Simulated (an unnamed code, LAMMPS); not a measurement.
# Gaps and forces of glassy 62P2O5-33BaO-4SnO2 (mol %) (124 atoms) up the ladder of functionals, part 2 of 3

What does exact exchange change in glassy 62P2O5-33BaO-4SnO2 (mol %) (124 atoms)?

unnamed code; Kohn-Sham DFT, PBE, PAW (set soft_2), plane waves.

The cell: 30 P, 8 Ba, 1 Sn and 85 O. The quench rate of 50 K/ps is orders of magnitude faster than experiment. The network of bonds at the start is that of the classical potential that made the cell. The Brillouin zone is sampled at Γ only, in a cell whose shortest periodic width is 12 Å. The levels lack spin–orbit coupling.

So far. Step 3 (Plane-wave single point): The r.m.s. force component of 1.5 eV/Å and the pressure of 1.9 GPa set the scale for the differences below.

## 4. Functional HSE06

HSE06 mixes in a quarter of exact exchange at short range, which counters self-interaction, at a higher cost.

This step: Kohn-Sham DFT, HSE06, PAW (set soft_2), plane waves (unnamed code).

The input, input.yaml:

```yaml
crystal:
  lattice:
    - [12.31526, 0.0, 0.0]
    - [0.0, 12.31526, 0.0]
    - [0.0, 0.0, 12.31526]
  atoms:
    [... the 124 atom lines of step 3 ...]
kpoints:
  mp_grid: { grid: [1, 1, 1] }
hamiltonian:
  xc: hse06
scf:
  occupations: { method: fixed }
output:
  forces: true
  stress: true
  populations: true
  dos:
    method: { smearing: { sigma: 0.08 } }
    de: 0.1
    projected: { site_lists: { Ba: [Ba], O: [O], P: [P], Sn: [Sn] } }
  eigenvalues: true
```

On the command line:

```sh
$ dft run input.yaml --threads 4 --pin off --max-ram 8192MiB --backend cpu --events-out ev --progress --plain --runs-dir out
```

What it wrote:

```text
Warning: output.stress: scf.convergence.dr2_threshold = 1e-7 eV (the SCF's general default) is looser than the 1.6e-9 eV advised for a printed stress (1e-10 eV for each atom of the cell: 124, of which 16 are counted). What an SCF threshold leaves in a stress goes as its square root, and in the free energy as the threshold itself, and one threshold admits the most on a small cell: [...]
Warning: output.stress: scf.exx.energy_threshold = 1e-6 eV is looser than the 1.6e-7 eV advised for a stress under a hybrid functional (1e-8 eV for each atom of the cell: 124, of which 16 are counted). Every SCF of the exchange loop can meet its threshold on dr2 while the loop round them stops early: [...]
[...]
davidson cushion auto → on  (no smearing: the cushion is to keep the highest requested band from converging to the state above it; pin scf.eigensolver.cushion to override)
Crystal: 124 atoms, lattice volume = 1867.802 Å³
Basis set: ecut = 420 eV, 36377 PW (Γ), exchange–correlation on 180×180×180 points (8 copies of the dense FFT grid, shifted against one another)
Bands: 501, of which v1, the nominal top of the filled ones, is band 377 counted from 1 (376 counted from 0)
Symmetry: 1 space group operations
[...]
k-points: 1
[...]
SCF iter   1: F=—  HF=-124564.525770 eV  |F-HF|=—  |Δ(HF+E_count)|=         —  Δρ=5.46e-3  dr2=8.54e-1  ethr=1.77e-3  ⟨swp⟩=14.0  Hψ=3825  notcnv=0  reapply=1
[...]
SCF iter   6: F=—  HF=-124564.355921 eV  |F-HF|=—  |Δ(HF+E_count)|=   2.22e-4  Δρ=9.50e-5  dr2=9.20e-5  ethr=5.74e-8  ⟨swp⟩=4.0  Hψ=1560  notcnv=0
SCF iter   7: F=-124564.355958 eV  HF=-124564.355953 eV  |F-HF|=5.19e-6  |Δ(HF+E_count)|=   3.17e-5  Δρ=3.20e-5  dr2=9.47e-6  ethr=1.22e-8  ⟨swp⟩=4.0  Hψ=1348  notcnv=0
SCF 1 stopped early in 7 iterations: F = -124564.355958 eV  dr2 = 9.47e-6
[...]
Exchange kernel: α = 0.2500, screened, ω = 0.2079 Å⁻¹, Wigner–Seitz truncation, v(0) = 987.1524 eV·Å³, q-mesh 1×1×1, nearest image of the exchange supercell L = 12.32 Å, pair-density grid 60×60×60, without the augmentation charges, whose exchange is taken in its separable form (sized by the pseudopotential files, [...]
Frozen-core exchange: fock
SCF iter   1: F=—  HF=-124610.888162 eV  |F-HF|=—  |Δ(HF+E_count)|=         —  Δρ=7.89e-3  dr2=1.19e0  ethr=1.26e-8  ⟨swp⟩=18.0  Hψ=4520  notcnv=0
[...]
SCF iter   6: F=—  HF=-124610.746996 eV  |F-HF|=—  |Δ(HF+E_count)|=   1.17e-3  Δρ=1.88e-4  dr2=7.64e-4  ethr=1.26e-8  ⟨swp⟩=6.0  Hψ=2297  notcnv=0
SCF iter   7: F=-124610.746797 eV  HF=-124610.746806 eV  |F-HF|=9.26e-6  |Δ(HF+E_count)|=   1.90e-4  Δρ=3.86e-5  dr2=2.28e-5  ethr=1.26e-8  ⟨swp⟩=5.0  Hψ=1818  notcnv=0
SCF 2 stopped early in 7 iterations: F = -124610.746797 eV  dr2 = 2.28e-5
  Residual-converged pass: ⟨swp⟩=4.0  Hψ=1370  notcnv=0  max |occ|·‖R‖ = 6.2e-6 eV (tolerance 6.7e-6 eV)  dr2=2.28e-5  dr2_onsite=1.15e-6  max |Δocc| = 0.0e0
hybrid outer 1: dexx = +3.352e-1 eV, tail = 4.13e-4 eV
[...]
Frozen-core exchange: fock
SCF iter   1: F=—  HF=-124610.741573 eV  |F-HF|=—  |Δ(HF+E_count)|=         —  Δρ=3.99e-5  dr2=1.74e-5  ethr=2.74e-7  ⟨swp⟩=12.0  Hψ=1496  notcnv=0
[...]
SCF iter   6: F=—  HF=-124610.741576 eV  |F-HF|=—  |Δ(HF+E_count)|=   9.34e-8  Δρ=1.09e-6  dr2=1.43e-8  ethr=5.90e-12 (applied; sched 1.67e-12)  ⟨swp⟩=17.0  Hψ=2003  notcnv=0
SCF iter   7: F=-124610.741576 eV  HF=-124610.741576 eV  |F-HF|=3.78e-10  |Δ(HF+E_count)|=   4.50e-9  Δρ=2.30e-7  dr2=7.51e-10  ethr=3.46e-12 (applied; sched 1.67e-12)  ⟨swp⟩=3.0  Hψ=1107  notcnv=0
SCF 3 converged in 7 iterations: F = -124610.741576 eV  dr2 = 7.51e-10
[...]
hybrid outer 2: dexx = +6.229e-6 eV, tail = 5.63e-8 eV, Δε = 4.07e-3 eV (about 5.55e-5 eV left of the loop's levels), ΔF = 1.30e-2 eV/Å (tail 8.44e-4)
the search or the solves at the SCF's close seem to have found levels that the self-consistency loop had missed (the run counts 1). By its estimate they hold under 1e-12 electrons; where the run keeps them, the occupations were computed again with them
hybrid SCF converged: 2 outer / 14 inner (+7 warm-up), last move |dexx| = 6.23e-6 eV, tail = 5.63e-8 eV
Stability not checked: this state was not tested for a lower state beside it, because the functional holds exact exchange (a hybrid, or Hartree-Fock), whose exchange loop this test does not read (fock_operator; see scf.lower_state_search)
Free energy (F): -124610.741575 eV
Frozen-core exchange: fock
[...]
Internal energy: -124610.741575 eV  (E = F + TS)
E sigma→0 (E₀):  -124610.741575 eV
Fermi energy:    3.975844 eV
[...]
Σ components = -124610.741575   (vs F -124610.741575, Δ=0.00e0)
--- Forces (eV/Å), atoms counted from 1 ---
  atom   1  P     -2.08932510    -1.51469663     5.22715813
  atom   2  P     -1.31631225     0.38472550     5.26433336
  atom   3  P     -0.90860119    -0.03139745    -1.46438166
  atom   4  P     -1.81377290     0.26213975    -2.35156458
[...]
atom 124  O      3.18413599     0.26131099    -2.80697656
  max |Σ_I F_I| component: 2.81e-4 eV/Å
--- Stress (GPa, compression-positive) ---
       -4.888912      -0.019032       0.189142
       -0.019031      -1.922827      -0.027675
        0.189145      -0.027675      -3.310175
  P = ⅓ Tr σ = -3.3740 GPa (-33.740 kbar)
--- Band table (eV) ---
[...]
--- Löwdin populations: 124 sites ---
  site symbol       q [e]
     0      P      2.7427
     1      P      2.6938
     2      P      2.7846
[...]
123      O      6.7330
  spilling = 0.017347 (of n_electrons = 754.000000)
```

It took 12 min on 4 threads of Arm Neoverse V2, shared host; peak memory 7 GiB; 46 min of CPU time.

The program notes that it cut back its work space to fit the memory limit, the exchange threshold is loose for the stress and the SCF threshold is loose for the stress.

Forces differ from the reference by 347 meV/Å r.m.s., 24 % of their size; the pressure by -5.3 GPa and the gap by +1.7 eV. It took 12 min and 21 cycles; the reference's time can't be set against it, since the two runs asked for unlike analyses.

Read from the output:

```yaml
free_energy: -124610.7416 eV
free_energy_per_atom: -1004.9253 eV/atom
scf_cycles: 21
pressure: -3.374 GPa
r_m_s_force_component: 1.495 eV/Å
longest_force: 6.017 eV/Å
fermi_energy: 3.976 eV
spacing_of_highest_filled_and_lowest_empty_level: 2.655 eV
spilling_of_the_projection: 0.01735
```

Length of the force by element and coordination:

```
element  coordination  atoms  mean length of the force (eV/Å)  spread  least   most
     Ba           all      8                             1.34   0.645  0.653   2.42
     Ba             5      5                             1.24   0.601  0.653   2.18
     Ba             6      1                            0.786       0  0.786  0.786
     Ba             7      1                             1.33       0   1.33   1.33
     Ba             8      1                             2.42       0   2.42   2.42
      O           all     85                             1.78    0.96  0.198   4.25
      O             1     11                             1.40   0.818  0.198   3.27
      O             2     60                             1.90    1.00  0.309   4.25
      O             3     13                             1.54   0.759  0.446   2.53
      O             4      1                             1.97       0   1.97   1.97
      P           all     30                             3.74    1.22   1.65   6.02
      P             4     28                             3.73    1.24   1.65   6.02
      P             5      2                             3.78   0.914   2.87   4.69
     Sn           all      1                             1.77       0   1.77   1.77
```

Density of states as counts of states in windows of 1 eV (from the Fermi level), total and the larger projections:

| from (eV) | to (eV) | total | O p | P p | Ba p |
| --- | --- | --- | --- | --- | --- |
| -14 | -13 | 44.0 | 8.2 | 2.1 | 31.5 |
| -13 | -12 | 27.8 | 12.1 | 3.8 | 10.0 |
| -12 | -11 | 12.7 | 8.6 | 2.9 | 0.1 |
| -11 | -10 | 9.3 | 6.3 | 2.1 | 0.0 |
| -10 | -9 | 8.1 | 5.9 | 1.0 | 0.0 |
| -9 | -8 | 26.3 | 20.0 | 2.5 | 0.2 |
| -8 | -7 | 48.4 | 38.6 | 3.7 | 0.3 |
| -7 | -6 | 56.3 | 46.8 | 3.3 | 0.3 |
| -6 | -5 | 57.5 | 49.9 | 2.8 | 0.3 |
| -5 | -4 | 67.3 | 60.4 | 2.6 | 0.2 |
| -4 | -3 | 64.3 | 59.3 | 1.9 | 0.2 |
| -3 | -2 | 55.2 | 51.9 | 1.2 | 0.1 |
| -2 | -1 | 36.2 | 34.1 | 0.9 | 0.0 |
| -1 | 0 | 17.1 | 16.5 | 0.2 | 0.0 |
| 0 | 1 | 1.3 | 1.2 | 0.0 | 0.0 |
| 1 | 2 | 0.0 | 0.0 | 0.0 | 0.0 |
| 2 | 3 | 2.0 | 0.3 | 0.1 | 0.0 |
| 3 | 4 | 6.0 | 0.4 | 0.5 | 0.0 |
| 4 | 5 | 20.1 | 1.3 | 1.7 | 0.0 |

The curve was stored every 0.100 eV, coarse against its broadening of 0.08 eV, so these counts are rough.

With fixed occupations the program's Fermi level is the highest filled level; weight inside the gap is the broadening of levels at its edges.

Between -26 and -14 eV lie 192 more states.

The stored curve holds about 724 of the 754 electrons; the rest, give or take the few that broadening carries across the Fermi level, lie in deeper levels below its range.

The levels nearest the highest filled one (over half full), pooled over k-points and spins:

```
level less the highest filled one (eV)  occupation
                                -0.644           2
                                -0.622           2
                                -0.519           2
                                -0.460           2
                                -0.255           2
                                     0           2
                                  2.65           0
                                  3.33           0
                                  3.67           0
                                  3.89           0
                                  4.08           0
                                  4.24           0
```

## 5. Functional r2SCAN (500 eV)

The meta-GGA r2SCAN uses the kinetic energy density as well as the density and its gradient. Besides, the cutoff goes from 420 to 500 eV.

This step: Kohn-Sham DFT, r2SCAN, PAW (set soft_2), plane waves (unnamed code).

input.yaml, as its differences from that of step 4:

```diff
@@ -10,3 +10,3 @@
 hamiltonian:
-  xc: hse06
+  xc: r2scan
 scf:
```

What it wrote:

```text
[...]
Crystal: 124 atoms, lattice volume = 1867.802 Å³
Basis set: ecut = 500 eV, 47401 PW (Γ), exchange–correlation on 360×360×360 points (64 copies of the dense FFT grid, shifted against one another)
Bands: 501, of which v1, the nominal top of the filled ones, is band 377 counted from 1 (376 counted from 0)
Symmetry: 1 space group operations
[...]
k-points: 1
[...]
SCF iter   1: F=—  HF=-124911.669798 eV  |F-HF|=—  |Δ(HF+E_count)|=         —  Δρ=1.06e-2  dr2=2.80e0  dr2_τ=1.23e1  ethr=1.77e-3  ⟨swp⟩=6.0  Hψ=2059  notcnv=0  defer=122
[...]
SCF iter  10: F=—  HF=-124913.942199 eV  |F-HF|=—  |Δ(HF+E_count)|=   5.04e-7  Δρ=2.80e-6  dr2=1.50e-7  dr2_τ=1.71e-8  ethr=1.33e-11  ⟨swp⟩=31.0  Hψ=5156  notcnv=0
SCF iter  11: F=-124913.942199 eV  HF=-124913.942199 eV  |F-HF|=2.50e-8  |Δ(HF+E_count)|=   1.05e-7  Δρ=1.00e-6  dr2=2.25e-8  dr2_τ=2.46e-9  ethr=1.33e-11  ⟨swp⟩=7.0  Hψ=1878  notcnv=0
SCF 1 converged in 11 iterations: F = -124913.942199 eV  dr2 = 2.25e-8
[...]
SCF converged after 11 iterations
Free energy (F): -124913.942199 eV
[...]
Internal energy: -124913.942199 eV  (E = F + TS)
E sigma→0 (E₀):  -124913.942199 eV
Fermi energy:    4.789834 eV
[...]
Σ components = -124913.942199   (vs F -124913.942199, Δ=0.00e0)
--- Forces (eV/Å), atoms counted from 1 ---
  atom   1  P     -2.00352506    -1.45513337     5.08040981
  atom   2  P     -1.25416757     0.34520960     5.11265268
  atom   3  P     -0.86542002    -0.05239702    -1.40892045
  atom   4  P     -1.79389620     0.24521159    -2.27113197
[...]
atom 124  O      3.08809184     0.39645010    -2.77992647
  max |Σ_I F_I| component: 1.37e-4 eV/Å
--- Stress (GPa, compression-positive) ---
       -4.332442      -0.000011       0.212004
       -0.000012      -1.487517      -0.007371
        0.212004      -0.007371      -2.900885
  P = ⅓ Tr σ = -2.9069 GPa (-29.069 kbar)
--- Band table (eV) ---
[...]
--- Löwdin populations: 124 sites ---
  site symbol       q [e]
     0      P      2.7432
     1      P      2.6932
     2      P      2.7810
[...]
123      O      6.7357
  spilling = 0.017282 (of n_electrons = 754.000000)
```

Run time: 90 s. Hardware: 4 threads; peak memory 5.3 GiB; 5.9 min of CPU time.

Forces differ from the reference by 260 meV/Å r.m.s., 18 % of their size; the pressure by -4.8 GPa and the gap by +0.59 eV. It took 90 s and 11 cycles; the reference's time can't be set against it, since the two runs asked for unlike analyses.

## 6. Functional LDA

LDA has no gradient correction and tends to overbind.

This step: Kohn-Sham DFT, LDA, PAW (set soft_2), plane waves (unnamed code).

input.yaml, as its differences from that of step 5:

```diff
@@ -10,3 +10,3 @@
 hamiltonian:
-  xc: r2scan
+  xc: lda
 scf:
```

What it wrote:

```text
[...]
Crystal: 124 atoms, lattice volume = 1867.802 Å³
Basis set: ecut = 420 eV, 36377 PW (Γ)
Bands: 501, of which v1, the nominal top of the filled ones, is band 377 counted from 1 (376 counted from 0)
Symmetry: 1 space group operations
[...]
k-points: 1
[...]
SCF iter   1: F=—  HF=-121138.590247 eV  |F-HF|=—  |Δ(HF+E_count)|=         —  Δρ=1.22e-2  dr2=2.65e0  ethr=1.77e-3  ⟨swp⟩=7.0  Hψ=2090  notcnv=0  defer=122
[...]
SCF iter  10: F=—  HF=-121137.770336 eV  |F-HF|=—  |Δ(HF+E_count)|=   3.00e-7  Δρ=3.50e-6  dr2=2.99e-7  ethr=3.16e-10  ⟨swp⟩=2.0  Hψ=753  notcnv=0  defer=122
SCF iter  11: F=-121137.770336 eV  HF=-121137.770336 eV  |F-HF|=1.27e-8  |Δ(HF+E_count)|=   2.13e-7  Δρ=2.17e-6  dr2=8.83e-8  ethr=1.33e-11  ⟨swp⟩=31.0  Hψ=5442  notcnv=0
SCF 1 converged in 11 iterations: F = -121137.770336 eV  dr2 = 8.83e-8
[...]
SCF converged after 11 iterations
Free energy (F): -121137.770336 eV
[...]
Internal energy: -121137.770336 eV  (E = F + TS)
E sigma→0 (E₀):  -121137.770336 eV
Fermi energy:    4.740292 eV
[...]
Σ components = -121137.770336   (vs F -121137.770336, Δ=0.00e0)
--- Forces (eV/Å), atoms counted from 1 ---
  atom   1  P     -1.95438133    -1.36427647     4.77935233
  atom   2  P     -1.13992058     0.22742653     4.95430880
  atom   3  P     -0.78706109    -0.15151834    -1.34158914
  atom   4  P     -1.71920953     0.19821032    -2.11382712
[...]
atom 124  O      2.99189533     0.29843837    -2.61550995
  max |Σ_I F_I| component: 1.09e-4 eV/Å
--- Stress (GPa, compression-positive) ---
       -6.253496       0.048229       0.166956
        0.048229      -3.470881      -0.020921
        0.166957      -0.020921      -4.828848
  P = ⅓ Tr σ = -4.8511 GPa (-48.511 kbar)
--- Band table (eV) ---
[...]
--- Löwdin populations: 124 sites ---
  site symbol       q [e]
     0      P      2.8470
     1      P      2.8032
     2      P      2.8811
[...]
123      O      6.6876
  spilling = 0.017969 (of n_electrons = 754.000000)
```

The job ended after 42 s (4 threads; peak memory 2.6 GiB; 2.8 min of CPU time).

Forces differ from the reference by 240 meV/Å r.m.s., 16 % of their size; the pressure by -6.8 GPa and the gap by -0.093 eV.

## 7. Functional PBEsol

PBEsol restores the gradient expansion of exchange for slowly varying densities and usually gives shorter bonds in solids than PBE.

This step: Kohn-Sham DFT, PBEsol, PAW (set soft_2), plane waves (unnamed code).

input.yaml, as its differences from that of step 6:

```diff
@@ -10,3 +10,3 @@
 hamiltonian:
-  xc: lda
+  xc: pbesol
 scf:
```

What it wrote:

```text
[...]
Crystal: 124 atoms, lattice volume = 1867.802 Å³
Basis set: ecut = 420 eV, 36377 PW (Γ), exchange–correlation on 180×180×180 points (8 copies of the dense FFT grid, shifted against one another)
Bands: 501, of which v1, the nominal top of the filled ones, is band 377 counted from 1 (376 counted from 0)
Symmetry: 1 space group operations
[...]
k-points: 1
[...]
SCF iter   1: F=—  HF=-122768.797817 eV  |F-HF|=—  |Δ(HF+E_count)|=         —  Δρ=1.09e-2  dr2=1.94e0  ethr=1.77e-3  ⟨swp⟩=7.0  Hψ=2085  notcnv=0  defer=122
[...]
SCF iter  10: F=—  HF=-122768.225290 eV  |F-HF|=—  |Δ(HF+E_count)|=   4.56e-7  Δρ=2.89e-6  dr2=1.81e-7  ethr=2.63e-10  ⟨swp⟩=2.0  Hψ=753  notcnv=0  defer=122
SCF iter  11: F=-122768.225290 eV  HF=-122768.225290 eV  |F-HF|=1.67e-8  |Δ(HF+E_count)|=   2.34e-7  Δρ=1.52e-6  dr2=4.51e-8  ethr=1.33e-11  ⟨swp⟩=31.0  Hψ=5134  notcnv=0
SCF 1 converged in 11 iterations: F = -122768.225290 eV  dr2 = 4.51e-8
[...]
SCF converged after 11 iterations
Free energy (F): -122768.225290 eV
[...]
Internal energy: -122768.225290 eV  (E = F + TS)
E sigma→0 (E₀):  -122768.225290 eV
Fermi energy:    5.018779 eV
[...]
Σ components = -122768.225290   (vs F -122768.225290, Δ=0.00e0)
--- Forces (eV/Å), atoms counted from 1 ---
  atom   1  P     -1.99981082    -1.32430028     4.76792222
  atom   2  P     -1.16278273     0.18949425     4.92318762
  atom   3  P     -0.76437557    -0.20712429    -1.37508028
  atom   4  P     -1.71773230     0.19357868    -2.05838364
[...]
atom 124  O      3.07391567     0.47083923    -2.77515793
  max |Σ_I F_I| component: 3.37e-5 eV/Å
--- Stress (GPa, compression-positive) ---
       -2.241202       0.075661       0.195197
        0.075662       0.407944      -0.019270
        0.195199      -0.019270      -0.956580
  P = ⅓ Tr σ = -0.9299 GPa (-9.299 kbar)
--- Band table (eV) ---
[...]
--- Löwdin populations: 124 sites ---
  site symbol       q [e]
     0      P      2.8371
     1      P      2.7924
     2      P      2.8721
[...]
123      O      6.6946
  spilling = 0.017834 (of n_electrons = 754.000000)
```

Wall time 43 s (4 threads); peak memory 2.9 GiB.

Forces differ from the reference by 83 meV/Å r.m.s., 5.6 % of their size; the pressure by -2.9 GPa and the gap by -0.037 eV.

(Part 2 of 3 ends here.)

[Logs are printed without paths, hosts, clocks, repeated set-up lines and the standing remarks that a program may print on its own settings, such as how far it seeks lower states.]

[Hosts, paths, dates, database ids (printed as entryN), source tags and the programs' standing remarks are cut or masked in the printed files.]
